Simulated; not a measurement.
Entries from a set of simulations; values are calculated unless marked as measured. Some values are withheld and marked by numbers in brackets.

**How Ca(100) screens a field**

The cell holds 6 atoms: 6 Ca. Its edges and angles: a = 3.946 Å, b = 3.946 Å, c = 31.950 Å, α = 90.0°, β = 90.0°, γ = 90.0°. Vacuum lies along c.

```
Ca
1.0
     3.94566    0.00000    0.00000
     0.00000    3.94566    0.00000
     0.00000    0.00000   31.95000
Ca
6
Direct
  0.50000 0.50000 0.28169
  0.00000 0.00000 0.36901
  0.50000 0.50000 0.45634
  0.00000 0.00000 0.54366
  0.50000 0.50000 0.63099
  0.00000 0.00000 0.71831
```

- method: plane-wave DFT, PBE, built-in PAW (and 1 further level or step)
- program: unnamed code
- settings of one run: cutoff 420 eV, 14×14×1 k-mesh, smearing width 0.1 eV, metal Ca, face 100, 6 layers
- cost: 8 runs, 7.6 min in all on 2 threads of Arm Neoverse V2, shared host (the runs of this entry)
- notes: The program’s warnings: xc potential rough in thin density. The atoms are held at bulk positions with the tabulated experimental lattice constant.
- work function: 2.78 eV
- image plane, upper face: [1]
- induced electrons on the upper face over ε₀E: -0.984
- equivalent conductor thickness p/(ε₀AE): 18.9 Å
- inner field over outer field: 0.00177

Q: Give the missing entries.

[1] image plane, upper face (Ca(100)): 2.61 Å. The induced charge has its centre 2.61 Å outside the outermost atoms; this is the plane from which a capacitor's gap or an image potential counts.

[Logs are printed without paths, hosts, clocks, repeated set-up lines and the standing remarks that a program may print on its own settings, such as how far it seeks lower states.]

[Hosts, paths, dates, database ids (printed as entryN), source tags and the programs' standing remarks are cut or masked in the printed files.]

[Maps of the electrostatic potential energy from the program leave out the sawtooth potential of an applied field or a dipole correction, so their vacuum need not be flat; planar profiles and work functions include it.]
